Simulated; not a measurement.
# Simulated STM of Cr2CO2 MXene, 2 layers, AA, part 3 of 3

Aim: Tersoff-Hamann images and vacuum spectra of Cr2CO2 MXene, 2 layers, AA.

Plane-wave DFT, PBE-D3(BJ), built-in PAW (the session's first sound run).

So far. Step 2 (Relaxing the slab): The lattice constant a goes from 2.836 to 2.877 Å.

## (3) Band densities for the images (continued)

Level of this step: plane-wave DFT, PBE-D3(BJ), built-in PAW; Tersoff-Hamann images.

Spin density in the ca plane at fractional y = 0.333, with atoms of Cr and O within 0.2 Å of it.

Values in e/Å³, 5 rows by 16 columns, each cell a mean:
```
0.0 0.0 0.0 0.0 0.0 0.0 0.0 0.0 0.5 0.2 0.0 0.0 0.0 0.0 0.0 0.6
0.0 0.0 0.0 0.0 0.0 0.0 0.0 0.1 1.9 0.6 0.0 0.0 0.0 0.0 0.1 2.0
0.0 0.0 0.0 0.0 0.0 0.0 0.0 0.0 0.6 0.2 0.0 0.0 0.0 0.0 0.0 0.6
0.0 0.0 0.0 0.0 0.0 0.0 0.0 0.0 0.0 0.0 0.0 0.1 0.0 0.0 0.0 0.0
0.0 0.0 0.0 0.0 0.0 0.0 0.0 0.0 0.0 0.0 0.0 0.1 0.0 0.0 0.0 0.0
```
Columns run along c (16.0 Å, from fractional 0.03 to 0.60 of the cell), rows up along a (2.9 Å). Atoms in or near the plane, at fractional coordinates: Cr at (0.33, 0.67), O at (0.45, 0.67), Cr at (0.58, 0.67).

Band density in the ca plane at fractional y = 0.333, with atoms of Cr and O within 0.2 Å of it.

Ten steps, logarithmic in the rise over the least value, from '0' (0.0 Å⁻³) to '9' (1.7 Å⁻³), each cell a mean:
```
46421011112210000124653101111221000000000000
89752000134531000257885310002454200000000000
99863000135642000268997310003565200000000000
78752000124431000247875210002444100000000000
45421011211110000123542111121111000000000000
12111122331000000011211111233200000000000000
00111122432000000000001112244210000000000000
12211112321000000011221111233100000000000000
```
Columns run along c (16.0 Å, from fractional 0.32 to 0.88 of the cell), rows up along a (2.9 Å). Atoms in or near the plane, at fractional coordinates: Cr at (0.33, 0.67), O at (0.45, 0.67), Cr at (0.58, 0.67), O at (0.70, 0.67).

Band density in the ca plane at fractional y = 0.333, with atoms of Cr and O within 0.2 Å of it.

Values in Å⁻³, 5 rows by 16 columns, each cell a mean:
```
0.0 0.0 0.0 0.0 0.0 0.0 0.1 0.5 0.1 0.0 0.1 0.1 0.0 0.1 0.5 0.1
0.0 0.0 0.0 0.0 0.0 0.0 0.2 1.7 0.2 0.0 0.2 0.3 0.0 0.2 1.7 0.2
0.0 0.0 0.0 0.0 0.0 0.0 0.1 0.5 0.1 0.0 0.1 0.1 0.0 0.1 0.5 0.1
0.0 0.0 0.0 0.0 0.0 0.0 0.0 0.0 0.0 0.1 0.1 0.0 0.0 0.0 0.0 0.0
0.0 0.0 0.0 0.0 0.0 0.0 0.0 0.0 0.0 0.1 0.1 0.0 0.0 0.0 0.0 0.0
```
Columns run along c (16.0 Å, from fractional 0.07 to 0.64 of the cell), rows up along a (2.9 Å). Atoms in or near the plane, at fractional coordinates: Cr at (0.33, 0.67), O at (0.45, 0.67), Cr at (0.58, 0.67).

By hand: a state at energy E under a flat barrier decays with κ = 0.512 √(barrier in eV) Å⁻¹. For the window at +1.2 V the mean barrier is 6.24 − (+0.60) = 5.64 eV, so κ = 1.22 Å⁻¹ for states at the zone centre; the fit gives 1.33 Å⁻¹. It is larger, as for states with momentum along the surface, which decay faster.

Over the biases and setpoints the corrugation runs from 0.034 to 0.40 Å.

## (4) Varying the input

A run with a changed input: it repeats the earlier run that gave the images with kpoints.mp_grid.grid from [24, 24, 1] to [6, 6, 1]; its output block differs too.

The input, input.yaml:

```yaml
crystal:
  lattice:
    - [2.877491008, 0.0, 0.0]
    - [-1.438745504, 2.4919803121, 0.0]
    - [0.0, 0.0, 28.3926503559]
  atoms:
    - { symbol: O, position: [0.3333333333, 0.6666666667, 0.2993732495] }
    - { symbol: Cr, position: [0.6666666667, 0.3333333333, 0.3321575779], spin: 1.71 }
    - { symbol: C, position: [0.0, 0.0, 0.3770441537], spin: -0.21 }
    - { symbol: Cr, position: [0.3333333333, 0.6666666667, 0.4219458208], spin: 1.71 }
    - { symbol: O, position: [0.6666666667, 0.3333333333, 0.4545751677], spin: -0.01 }
    - { symbol: O, position: [0.3333333333, 0.6666666667, 0.5454248323], spin: -0.01 }
    - { symbol: Cr, position: [0.6666666667, 0.3333333333, 0.5780541792], spin: 1.71 }
    - { symbol: C, position: [0.0, 0.0, 0.6229558463], spin: -0.21 }
    - { symbol: Cr, position: [0.3333333333, 0.6666666667, 0.6678424221], spin: 1.71 }
    - { symbol: O, position: [0.6666666667, 0.3333333333, 0.7006267505] }
magnetization:
  spin_polarized: true
kpoints:
  mp_grid: { grid: [6, 6, 1] }
hamiltonian:
  xc: pbe
  dispersion: d3bj
scf:
  occupations: { method: fermi_dirac, width: 0.05 }
  convergence: { dr2_threshold: 1.0e-09 }
  n_extra_bands: 18
efield:
  axis: 3
  dipole_correction: true
  ramp_position: 0.97
  ramp_width: 0.06
output:
  band_densities: [{ e_range: [-2.0, 0] }, { e_range: [0, 2.0] }]
  write_potential: true
  write_density: true
  volumetric_format: npy
```

On the command line:

```
$ dft run input.yaml --threads 4 --pin off --max-ram 6144MiB --backend cpu --events-out ev --progress --plain --runs-dir out
```

Numbers of over 12 decimals in the logs are rounded to 6 here.

What it wrote:

```text
[...]
Crystal: 10 atoms, lattice volume = 203.594 Å³
Basis set: ecut = 420 eV, 3983 PW (Γ)
Bands: 62, of which v1, the nominal top of the filled ones, is band 44 counted from 1 (43 counted from 0)
Symmetry: 6 space group operations
k-points: 7 of 36 (time reversal used)
[...]
Starting moments: Σ|m| = 7.28 μB on 8 of 10 sites
[...]
SCF iter   1: F=—  HF=-16282.857908 eV  |F-HF|=—  |Δ(HF+E_count)|=         —  Δρ=1.01e-1 (↑1.01e-1 ↓6.35e-2)  dr2=6.09e1  dr2_m=1.35e0  M=3.502 μB ∫|m|=3.866 μB  β_m=0.66  ethr=3.10e-3  p=-0.000 e·Å  D=-5.57e-14 V/Å  ΔV_dip=0.00 eV  dr2_dipole=1.69e-6  V_vac-E_F(+/−)=5.37/5.37 eV  ⟨swp⟩=9.5  Hψ=4022  notcnv=0  defer=8
[...]
SCF iter   2: F=—  HF=-16280.415644 eV  |F-HF|=—  |Δ(HF+E_count)|=    2.44e0  Δρ=4.33e-2 (↑4.33e-2 ↓4.10e-2)  dr2=1.94e1  dr2_m=6.45e-2  M=3.830 μB ∫|m|=4.309 μB  β_m=0.40  ethr=3.10e-3  p=-0.000 e·Å  D=-2.73e-4 V/Å  ΔV_dip=0.01 eV  dr2_dipole=2.74e-5  V_vac-E_F(+/−)=5.79/5.78 eV  ⟨swp⟩=3.8  Hψ=2061  notcnv=0  defer=74  κ⁻¹=1.0e0(r=1)
[...]
spin=Collinear: Resta preconditioning applied to the charge; magnetization (m = ρ↑ − ρ↓) channel mixes plain (no charge-response kernel on spin).
density mixer auto → broyden: gapped, with many states about μ (density of states about μ 2.30 of a free-electron gas's, 20 screened modes)
SCF iter   3: F=—  HF=-16282.799319 eV  |F-HF|=—  |Δ(HF+E_count)|=    2.38e0  Δρ=4.69e-2 (↑4.69e-2 ↓3.85e-2)  dr2=2.47e0  dr2_m=3.06e0  M=6.233 μB ∫|m|=7.088 μB  β_m=0.43  ethr=3.10e-3  p=0.000 e·Å  D=2.81e-4 V/Å  ΔV_dip=-0.01 eV  dr2_dipole=1.20e-3  V_vac-E_F(+/−)=6.56/6.57 eV  ⟨swp⟩=3.5  Hψ=2218  notcnv=0  defer=72  κ⁻¹=4.0e-2(r=2)
[...]
SCF iter  25: F=-16283.707278 eV  HF=-16283.707278 eV  |F-HF|=1.66e-10  |Δ(HF+E_count)|=  8.00e-11  Δρ=2.11e-7 (↑2.11e-7 ↓1.20e-7)  dr2=3.92e-10  dr2_m=6.84e-12  M=7.786 μB ∫|m|=9.007 μB  ethr=1.04e-12  p=-0.000 e·Å  D=-8.60e-10 V/Å  ΔV_dip=0.00 eV  dr2_dipole=9.91e-12  V_vac-E_F(+/−)=6.23/6.23 eV  ⟨swp⟩=13.6  Hψ=2705  notcnv=0
SCF 1 converged in 25 iterations: F = -16283.707278 eV  dr2 = 3.92e-10
[...]
this state was not tested for a lower state beside it, because the mixer in use, unlike msr1, does not test its closes by its own steps (another_mixer; see scf.mixing.algorithm and scf.lower_state_search)
[...]
SCF converged after 25 iterations
Magnetization: 7.7856 μB (47.8928 up, 40.1072 down)
Absolute magnetization: 9.0110 μB (∫|ρ↑−ρ↓|, with the PAW one-centre terms)
[...]
Per-site moments (μB) at R_I (Å): [(-0.012442, 0.785532), (1.700320, 0.785532), (-0.217635, 0.863713), (1.696595, 0.784647), (-0.012982, 0.784647), (-0.012982, 0.784647), (1.696595, 0.784647), (-0.217635, 0.863713), (1.700321, 0.785532), (-0.012442, 0.785532)]
Free energy (F): -16283.707278 eV
[...]
Internal energy: -16283.652059 eV  (E = F + TS)
E sigma→0 (E₀):  -16283.679669 eV
Entropy (-TS):   -0.055219 eV (-5.522 meV/atom)
Fermi energy:    2.768235 eV
Dipole field:    D = -0.000004 V/Å  (p = -0.000005 e·Å, saw-weighted, corrected)
Work function:   Φ+ = 6.2268 eV   Φ− = 6.2268 eV
[...]
--- Band table (eV; the first three rows and the last of 14) ---
  k-point 0 ↑: bands = [... 40 lower, 1.4825, 1.4825, 1.4874, 1.4874, 2.3746, 2.3746, 2.3805, 2.3903, ... 14 higher]
  k-point 1 ↑: bands = [... 40 lower, 1.4592, 1.4658, 1.6230, 1.7540, 2.0847, 2.1069, 2.9170, 2.9445, ... 14 higher]
  k-point 2 ↑: bands = [... 40 lower, 1.3507, 1.4835, 1.6929, 1.6949, 1.9593, 2.0347, 2.7207, 2.7517, ... 14 higher]
  k-point 6 ↓: bands = [... 40 lower, 3.5797, 3.5822, 4.0544, 4.0544, 4.0600, 4.0600, 4.7441, 4.7494, ... 14 higher]
--- Band densities, each state counted as filled ---
  window                                       electrons  max residual (eV)  cut levels
  e_range: [-2, 0]                   8.388889 + 0.916667             3.8e-6           0
  e_range: [0, 2]                    6.388889 + 8.472222             2.4e-4           0
```

Elapsed: 12 s, on 4 threads of Arm Neoverse V2, shared host; peak memory 0.73 GiB.

| quantity | this run | earlier run | difference |
| --- | --- | --- | --- |
| work function, upper face (eV) | 6.227 | 6.243 | -0.016 |
| total moment (μB) | 7.786 | 7.921 | -0.13 |
| decay constant at -2 V (Å⁻¹) | 1.440 | 1.451 | -0.011 |
| corrugation at -2 V, setpoint from 2.5 Å (Å) | 0.3150 | 0.3212 | -0.0062 |
| corrugation at -2 V, setpoint from 2.5 Å, polarised tip (Å) | 0.3324 | 0.3424 | -0.0100 |
| decay constant at +2 V (Å⁻¹) | 1.225 | 1.235 | -0.0098 |
| corrugation at +2 V, setpoint from 2.5 Å (Å) | 0.1839 | 0.1993 | -0.015 |

What moves beyond 0.01 in its unit (for the dipole 0.5 % and 5e-5 e·Å, for corrugations under 0.1 Å a tenth of their size): total moment (-0.135 μB), work function, upper face (-0.0159 eV), corrugation at +2 V, setpoint from 2.5 Å (-0.0153 Å) and decay constant at -2 V (-0.0109 Å⁻¹).

The change shows in the results, which are not taken further.

## (5) The same run with other settings

An input spoilt on purpose, to show how the run answers: it repeats the earlier run that gave the images with efield.axis from 3 to 0, and scf.max_iter set to 100; its output block differs too.

input.yaml: that of step 4 with these lines changed.

```diff
@@ -19,3 +19,3 @@
 kpoints:
-  mp_grid: { grid: [6, 6, 1] }
+  mp_grid: { grid: [24, 24, 1] }
 hamiltonian:
@@ -27,4 +27,5 @@
   n_extra_bands: 18
+  max_iter: 100
 efield:
-  axis: 3
+  axis: 0
   dipole_correction: true
```

What it wrote:

```text
Error: invalid value for `efield.axis`: must be in [1, 3]; got 0
```

Elapsed: 0.02 s, on 4 threads; peak memory 0.039 GiB.

The program refused the input before any cycle.

The program's message: “Error: invalid value for `efield.axis`: must be in [1, 3]; got 0”

The fault put into the input: an axis of 0, outside the range 1 to 3.

## (6) What came out

```
work function                                                         : 6.24 eV
filled states, sample bias -1.2 V, setpoint the mean density at 2.5 Å : corrugation 0.40 Å, highest over O
filled states, sample bias -1.2 V, setpoint the mean density at 4 Å   : corrugation 0.095 Å, highest over O
filled states, sample bias -2 V, setpoint the mean density at 2.5 Å   : corrugation 0.32 Å, highest over O
filled states, sample bias -2 V, setpoint the mean density at 4 Å     : corrugation 0.073 Å, highest over O
filled states, sample bias -2.8 V, setpoint the mean density at 2.5 Å : corrugation 0.37 Å, highest over O
filled states, sample bias -2.8 V, setpoint the mean density at 4 Å   : corrugation 0.086 Å, highest over O
empty states, sample bias +1.2 V, setpoint the mean density at 2.5 Å  : corrugation 0.24 Å, highest over O
empty states, sample bias +1.2 V, setpoint the mean density at 4 Å    : corrugation 0.052 Å, highest over O
empty states, sample bias +2 V, setpoint the mean density at 2.5 Å    : corrugation 0.20 Å, highest over O
empty states, sample bias +2 V, setpoint the mean density at 4 Å      : corrugation 0.037 Å, highest over O
empty states, sample bias +2.8 V, setpoint the mean density at 2.5 Å  : corrugation 0.19 Å, highest over O
empty states, sample bias +2.8 V, setpoint the mean density at 4 Å    : corrugation 0.034 Å, highest over O
```

In words: The bright spots lie over O in the filled states and over O in the empty states, with corrugations from 0.034 to 0.40 Å. Between 3 and 5 Å the density falls as exp(−2κz) with κ from 1.18 to 1.47 Å⁻¹, so the current drops by a factor of 11 to 19 per ångström. A spin-polarised tip changes the corrugation; over all biases run the largest change is from 0.32 to 0.34 Å. The Tersoff-Hamann model takes an s-wave tip and leaves out forces between tip and sample. Images nearer than 3 Å are at the edge of what it can describe. The magnetic order is the one reached from the typed start; other orders were not compared. The MXene's terminations sit over the metal atoms of its far layer; the site over carbon or nitrogen, which some compounds prefer, was not run.

[Logs are printed without paths, hosts, clocks, repeated set-up lines and the standing remarks that a program may print on its own settings, such as how far it seeks lower states.]

[Hosts, paths, dates, database ids (printed as entryN), source tags and the programs' standing remarks are cut or masked in the printed files.]
